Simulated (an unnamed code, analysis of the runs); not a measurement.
# Scatterers in a linear Pb chain, part 2 of 2

Wanted: T(E), conductance and thermopower of the chain with each of a few defects.

unnamed code; DFT PBE, plane waves, PAW; relaxation of a chain's period (the session's first sound run).

So far, conductance of the junction (G₀): step 5 (the open system, defect one Pb replaced by Re) 2.24. Also conductance of the lead as this run defines it (G₀): step 3 (the perfect wire) 3.00.

## 7. Relaxation of the scattering region, defect one Pb replaced by Y

This step: DFT PBE, plane waves, PAW; relaxation of a junction in a chain, ends held (unnamed code).

System of this step: linear Pb chain, one Pb replaced by Y. The cell holds 12 atoms: 11 Pb and 1 Y. Its edges and angles: a = 7.500 Å, b = 7.500 Å, c = 35.821 Å, α = 90.0°, β = 90.0°, γ = 90.0°. Regions: held atoms, 7 atoms (7 Pb); free atoms, 5 atoms (4 Pb and 1 Y). Vacuum lies along a and b. The structure's axis is c.

input.yaml

```yaml
crystal:
  lattice:
    - [7.5, 0.0, 0.0]
    - [0.0, 7.5, 0.0]
    - [0.0, 0.0, 35.8207947793]
  atoms:
    - { symbol: Pb, position: [0.5, 0.5, 0.0] }
    - { symbol: Pb, position: [0.5, 0.5, 0.081490828] }
    - { symbol: Pb, position: [0.5, 0.5, 0.162981656] }
    - { symbol: Pb, position: [0.5, 0.5, 0.244472484] }
    - { symbol: Pb, position: [0.5, 0.5, 0.325963313] }
    - { symbol: Pb, position: [0.5, 0.5, 0.407454141] }
    - { symbol: "Y", position: [0.5, 0.5, 0.5], spin: 1.0 }
    - { symbol: Pb, position: [0.5, 0.5, 0.592545859] }
    - { symbol: Pb, position: [0.5, 0.5, 0.674036687] }
    - { symbol: Pb, position: [0.5, 0.5, 0.755527516] }
    - { symbol: Pb, position: [0.5, 0.5, 0.837018344] }
    - { symbol: Pb, position: [0.5, 0.5, 0.918509172] }
magnetization:
  spin_polarized: true
kpoints:
  mp_grid: { grid: [1, 1, 2] }
scf:
  occupations: { method: fermi_dirac, width: 0.05 }
hamiltonian:
  xc: pbe
relax:
  constraints: [{ sites: [0, 1, 2, 3, 9, 10, 11] }]
  f_tol: 0.03
  max_steps: 40
```

Launch:

```sh
> dft run input.yaml --threads 4 --pin off --max-ram 8192MiB --backend cpu --events-out ev --progress --plain --runs-dir out
```

The job ended after 86 s (4 threads of Intel Xeon Platinum 8375C at 2.90GHz (Ice Lake), shared host; peak memory 3.8 GiB).

Step by step:

```csv
step,energy less that of the first step (eV),largest force component (eV/Å)
1,0.0000,0.4306
2,-0.1038,0.1880
3,-0.1465,0.1298
4,-0.1504,0.0504
5,-0.1509,0.0014
```

The run keeps the 16 symmetry operations that it works with, so distortions that break them were not tested.

The atoms that moved most (Å):

```csv
atom,dx,dy,dz,length
Pb5,0.000,0.000,0.248,0.248
Pb9,0.000,0.000,-0.248,0.248
Pb6,0.000,0.000,0.212,0.212
Pb8,0.000,0.000,-0.212,0.212
```

This step gave:

* energy at zero smearing: -134802.0308 eV
* total moment: 1.795 μB
* absolute moment: 3.833 μB

Site moment by atom:

```csv
atom,site moment (μB)
Pb1,0.112
Pb2,-0.050
Pb3,0.007
Pb4,0.119
Pb5,-0.075
Pb6,0.046
Y7,0.398
Pb8,0.046
Pb9,-0.075
Pb10,0.119
Pb11,0.007
Pb12,-0.050
```

The largest force component on a free atom ends at 0.001 eV/Å, under the limit of 0.03. Y ends nearest to Pb at 3.10 Å and Pb at 3.10 Å; its sphere holds +0.40 μB.

## 8. The open system, defect one Pb replaced by Y

This step: DFT PBE, plane waves, PAW; transmission of a junction in a chain (unnamed code).

The transmission is computed for this geometry in the same way.

input.yaml

```yaml
crystal:
  lattice:
    - [7.5, 0.0, 0.0]
    - [0.0, 7.5, 0.0]
    - [0.0, 0.0, 35.8207947793]
  atoms:
    - { symbol: Pb, position: [0.5, 0.5, 0.0] }
    - { symbol: Pb, position: [0.5, 0.5, 0.081490828] }
    - { symbol: Pb, position: [0.5, 0.5, 0.162981656] }
    - { symbol: Pb, position: [0.5, 0.5, 0.244472484] }
    - { symbol: Pb, position: [0.5, 0.5, 0.3328811861], spin: -0.07 }
    - { symbol: Pb, position: [0.5, 0.5, 0.4133803954] }
    - { symbol: "Y", position: [0.5, 0.5, 0.5], spin: 0.4 }
    - { symbol: Pb, position: [0.5, 0.5, 0.5866196046] }
    - { symbol: Pb, position: [0.5, 0.5, 0.6671188139], spin: -0.07 }
    - { symbol: Pb, position: [0.5, 0.5, 0.755527516] }
    - { symbol: Pb, position: [0.5, 0.5, 0.837018344] }
    - { symbol: Pb, position: [0.5, 0.5, 0.918509172] }
magnetization:
  spin_polarized: true
kpoints:
  mp_grid: { grid: [1, 1, 4] }
scf:
  occupations: { method: fermi_dirac, width: 0.05 }
hamiltonian:
  xc: pbe
output:
  transmission:
    e_range: [-2, 2]
    de: 0.035
    kmesh: [1, 1]
    reduced_basis: true
    leads: [[11, 0]]
  dos: { projected: true, e_range: [-4, 3] }
  write_potential: true
  write_density: true
  volumetric_format: npy
```

The job ended after 1.9 min (4 threads; peak memory 4.4 GiB; 7 min of CPU time).

Numbers from this step:

* energy at zero smearing: -134802.0347 eV
* total moment: 1.271 μB
* absolute moment: 3.504 μB
* transmission at the energy nearest the Fermi level, spin up: 1.774
* transmission at the energy nearest the Fermi level, spin down: 0.9840
* step of the lead's Hamiltonian: 150.1 meV
* conductance of the junction: 1.349 G₀

Table of transmission by energy, zero at the Fermi level:

```csv
energy (eV),spin up,spin down
-2.000,0.843,0.606
-1.895,0.938,0.664
-1.790,0.969,0.730
-1.685,0.977,0.793
-1.615,0.976,0.829
-1.510,0.970,0.870
-1.405,0.961,0.895
-1.300,0.950,0.906
-1.195,0.939,0.905
-1.090,0.930,0.892
-0.985,0.923,0.869
-0.915,0.921,0.849
-0.810,0.920,0.812
-0.705,0.924,0.770
-0.600,1.04,0.728
-0.495,2.53,0.724
-0.390,2.74,2.61
-0.355,2.96,2.55
-0.285,2.65,2.52
-0.215,2.26,1.42
-0.110,2.41,0.969
-0.075,2.46,0.949
-0.005,1.77,0.984
0.100,0.736,1.18
0.205,0.559,1.53
0.310,0.614,1.86
0.415,0.779,1.34
0.485,0.951,1.02
0.590,1.29,1.14
0.695,1.65,1.48
0.800,1.93,1.88
0.905,2.11,2.12
1.010,2.20,2.18
1.115,2.24,2.20
1.185,2.25,2.16
1.290,2.25,1.89
1.395,2.20,1.49
1.500,1.94,1.19
1.605,1.47,1.03
1.710,1.06,0.970
1.815,0.834,0.965
1.885,0.760,0.979
```

The open channels of the lead by energy, zero at the Fermi level:

```csv
energy (eV),spin up,spin down
-2.000,1,1
-1.790,1,1
-1.615,1,1
-1.405,1,1
-1.195,1,1
-0.985,1,1
-0.810,3,1
-0.600,3,1
-0.390,3,3
-0.215,3,3
-0.005,3,3
0.205,3,3
0.415,3,3
0.590,3,3
0.800,3,3
1.010,3,3
1.185,3,3
1.395,3,3
1.605,3,3
1.815,3,3
```

Projected DOS an atom over height of the atomic layer and energy from the Fermi level. Layers: Pb Pb Pb Pb Pb Pb Y Pb Pb Pb Pb Pb (hydrogen named only where alone); broadened by a Gaussian of 0.15 eV, since few k-points sample the long cell.

Values in states/eV, 22 rows by 12 columns, each cell a mean:
```
1.02 0.72 0.63 0.95 1.40 0.71 2.21 0.71 1.40 0.95 0.63 0.72
1.06 0.94 0.99 1.01 1.60 1.00 6.01 1.00 1.60 1.01 0.99 0.94
1.33 0.75 1.20 0.95 1.62 0.81 6.09 0.81 1.62 0.95 1.20 0.75
0.73 1.03 0.75 1.04 1.08 0.66 6.49 0.66 1.08 1.04 0.75 1.03
0.56 1.57 0.58 1.55 0.69 0.91 4.02 0.91 0.69 1.55 0.58 1.57
1.26 0.93 1.15 1.39 0.78 1.69 2.56 1.69 0.78 1.39 1.15 0.93
1.41 1.27 1.57 1.46 1.67 2.56 2.54 2.56 1.67 1.46 1.57 1.27
1.91 1.98 2.22 2.30 2.47 2.77 3.03 2.77 2.47 2.30 2.22 1.98
2.27 2.25 2.19 1.95 1.41 1.34 1.47 1.34 1.41 1.95 2.19 2.25
0.82 0.73 0.58 0.47 0.40 0.48 0.30 0.48 0.40 0.47 0.58 0.73
0.29 0.25 0.17 0.16 0.26 0.41 0.32 0.41 0.26 0.16 0.17 0.25
0.19 0.18 0.15 0.17 0.22 0.32 0.30 0.32 0.22 0.17 0.15 0.18
0.13 0.16 0.22 0.33 0.36 0.42 0.31 0.42 0.36 0.33 0.22 0.16
0.20 0.22 0.26 0.35 0.39 0.45 0.44 0.45 0.39 0.35 0.26 0.22
0.49 0.48 0.43 0.45 0.35 0.35 0.34 0.35 0.35 0.45 0.43 0.48
0.26 0.25 0.22 0.22 0.16 0.16 0.15 0.16 0.16 0.22 0.22 0.25
0.02 0.02 0.01 0.01 0.01 0.01 0.01 0.01 0.01 0.01 0.01 0.02
0.00 0.00 0.00 0.00 0.00 0.00 0.00 0.00 0.00 0.00 0.00 0.00
0.00 0.00 0.00 0.00 0.00 0.00 0.00 0.00 0.00 0.00 0.00 0.00
0.00 0.00 0.00 0.00 0.00 0.00 0.00 0.00 0.00 0.00 0.00 0.00
0.00 0.00 0.00 0.00 0.00 0.00 0.00 0.00 0.00 0.00 0.00 0.00
0.00 0.00 0.00 0.00 0.00 0.00 0.00 0.00 0.00 0.00 0.00 0.00
```
Columns: height of the atomic layer (Å) from 0 to 32.9; rows upwards: energy from the Fermi level (eV) from -3.98 to 1.47.

Site moment by atom:

```csv
atom,site moment (μB)
Pb1,0.109
Pb2,-0.056
Pb3,-0.010
Pb4,0.118
Pb5,-0.074
Pb6,0.013
Y7,0.330
Pb8,0.013
Pb9,-0.074
Pb10,0.118
Pb11,-0.010
Pb12,-0.056
```

The conductance is 1.35 G₀, with 3 spin-up and 3 spin-down channels open in the lead. The lead's Hamiltonian steps by 150.1 meV, which the program calls too much for a lead. The largest term of the program's error estimate is 136 %.

## 9. Landauer integrals

This step: Landauer integrals over the computed T(E), interpolated linearly between its energies (analysis of the runs above).

Numbers from this step:

- conductance at 300 K, interpolated from T(E): 1.349 G₀
- thermopower at 300 K: 23.91 μV/K
- Lorenz number over L0: 0.9736
- spin polarisation of the transmission: 26.46 %

T(E) held rigid; rough near sharp steps of T(E). The conductance at 300 K by shift of the leads' level:

```csv
shift of the leads' level (eV),conductance at 300 K (G₀)
-1.65,0.893
-1.55,0.913
-1.45,0.925
-1.40,0.927
-1.30,0.927
-1.20,0.922
-1.10,0.912
-1.05,0.905
-0.95,0.890
-0.85,0.873
-0.75,0.856
-0.65,0.883
-0.60,1.02
-0.50,1.59
-0.40,2.33
-0.30,2.53
-0.20,1.87
-0.15,1.72
-0.05,1.56
0.05,1.13
0.15,0.998
0.20,1.05
0.30,1.19
0.40,1.11
0.50,1.04
0.60,1.26
0.65,1.41
0.75,1.74
0.85,2.01
0.95,2.15
1.05,2.20
1.10,2.21
1.20,2.18
1.30,2.04
1.40,1.83
1.45,1.70
1.55,1.42
1.65,1.15
```

T(E) held rigid; rough near sharp steps of T(E). Table of thermopower at 300 K by shift of the leads' level:

```csv
shift of the leads' level (eV),thermopower at 300 K (μV/K)
-1.65,-2.06
-1.55,-1.26
-1.40,-0.267
-1.30,0.231
-1.20,0.624
-1.10,0.949
-0.95,1.34
-0.85,1.47
-0.75,0.718
-0.65,-12.9
-0.50,-25.1
-0.40,-23.5
-0.30,11.9
-0.15,8.59
-0.05,15.0
0.05,21.7
0.15,-2.66
0.30,-4.17
0.40,10.5
0.50,-6.34
0.65,-16.7
0.75,-13.0
0.85,-7.43
0.95,-3.06
1.10,-0.0681
1.20,2.81
1.30,6.41
1.40,9.61
1.55,15.0
1.65,14.5
```

The two levels move by half the bias each and T(E) is held rigid. The current from the zero-bias T(E) by bias:

```csv
bias (V),current from the zero-bias T(E) (μA)
0.000,0
0.100,10.4
0.200,20.9
0.300,31.3
0.400,42.1
0.500,54.2
0.600,67.9
0.700,82.6
0.800,96.7
0.900,109
1.000,120
1.100,130
1.200,139
1.300,147
1.400,157
1.500,166
1.600,177
1.700,188
1.800,199
1.900,211
2.000,222
```

The thermopower is 23.9 μV/K. The Lorenz ratio is 0.97, where the Wiedemann-Franz law gives 1. Moving the level by up to 0.1 eV either way gives 6.6 to 24 μV/K.

## 10. The same system on other settings

This step: DFT scan0x, plane waves, PAW; transmission of a junction in a chain; changed: hamiltonian.xc = "scan0x", scf.max_iter = 60 (unnamed code).

System of this step: linear Pb chain, one Pb replaced by Re. The cell holds 12 atoms: 11 Pb and 1 Re. Its edges and angles: a = 7.500 Å, b = 7.500 Å, c = 35.119 Å, α = 90.0°, β = 90.0°, γ = 90.0°. Regions: held atoms, 7 atoms (7 Pb); free atoms, 5 atoms (4 Pb and 1 Re). Vacuum lies along a and b. The structure's axis is c.

The input of the transmission run (one Pb replaced by Re) is made doubtful on purpose.

input.yaml, the sections that differ from step 8:

```yaml
crystal:
  lattice:
    - [7.5, 0.0, 0.0]
    - [0.0, 7.5, 0.0]
    - [0.0, 0.0, 35.1187947793]
  atoms:
    - { symbol: Pb, position: [0.5, 0.5, 0.0] }
    - { symbol: Pb, position: [0.5, 0.5, 0.083119772] }
    - { symbol: Pb, position: [0.5, 0.5, 0.166239545] }
    - { symbol: Pb, position: [0.5, 0.5, 0.249359317] }
    - { symbol: Pb, position: [0.5, 0.5, 0.336554036], spin: 0.1 }
    - { symbol: Pb, position: [0.5, 0.5, 0.4225538228], spin: -0.09 }
    - { symbol: Re, position: [0.5, 0.5, 0.5], spin: 2.55 }
    - { symbol: Pb, position: [0.5, 0.5, 0.5774461772], spin: -0.09 }
    - { symbol: Pb, position: [0.5, 0.5, 0.663445964], spin: 0.1 }
    - { symbol: Pb, position: [0.5, 0.5, 0.750640683] }
    - { symbol: Pb, position: [0.5, 0.5, 0.833760455] }
    - { symbol: Pb, position: [0.5, 0.5, 0.916880228] }
scf:
  occupations: { method: fermi_dirac, width: 0.05 }
  max_iter: 60
hamiltonian:
  xc: scan0x
# magnetization, kpoints, output: as in step 8
```

Elapsed: 0.02 s, on 4 threads; peak memory 0.03 GiB.

The program refused the input before any cycle.

The program's message: “Error: YAML parse error: error: line 27 column 7: hamiltonian.xc: unknown variant `scan0x`, expected one of `lda`, `lda-pw`, `pw92`, `pbe`, `pbesol`, `rpbe`, `revpbe`, `blyp`, `pbe0`, `revpbe0`, `b3ly …”

The change that led to it: hamiltonian.xc = "scan0x".

## 11. Outcome

```
conductance of the perfect wire                                 : 3.00 G₀
conductance, one Pb replaced by Re                              : 2.24 G₀
thermopower, one Pb replaced by Re                              : 3.29 μV/K
conductance, one Pb replaced by Y                               : 1.35 G₀ (one error term of 136 %, so a rough value at best)
thermopower, one Pb replaced by Y                               : 23.9 μV/K (rough, as the conductance is)
spin polarisation of T at the Fermi level, one Pb replaced by Y : 26.5 %
```

What this shows: The lowest conductance comes with one Pb replaced by Y (1.35 G₀) and the highest with one Pb replaced by Re (2.24 G₀); the error terms are large enough to blur that order. With one Pb replaced by Re, 75 % of the conductance of that run's own lead (3.00 G₀) is left. With one Pb replaced by Y, 45 % of the conductance of that run's own lead (3.00 G₀) is left. Transport is coherent and elastic here: the atoms are frozen, so scattering by vibrations plays no part. Spin-orbit coupling is left out, which matters for the bands of heavy atoms. No search over magnetic orders was made; another may lie lower. In 2 runs the program finds the step of the lead's Hamiltonian too large, so longer leads may change the transmission. One term of the program's error estimate for a conductance, of a junction or of the perfect wire, reaches 136 % in this session. The lead's cell of one atom keeps the chain straight and evenly spaced; a zigzag or dimerised form may lie lower.

[Logs are printed without paths, hosts, clocks, repeated set-up lines and the standing remarks that a program may print on its own settings, such as how far it seeks lower states.]

[Hosts, paths, dates, database ids (printed as entryN), source tags and the programs' standing remarks are cut or masked in the printed files.]
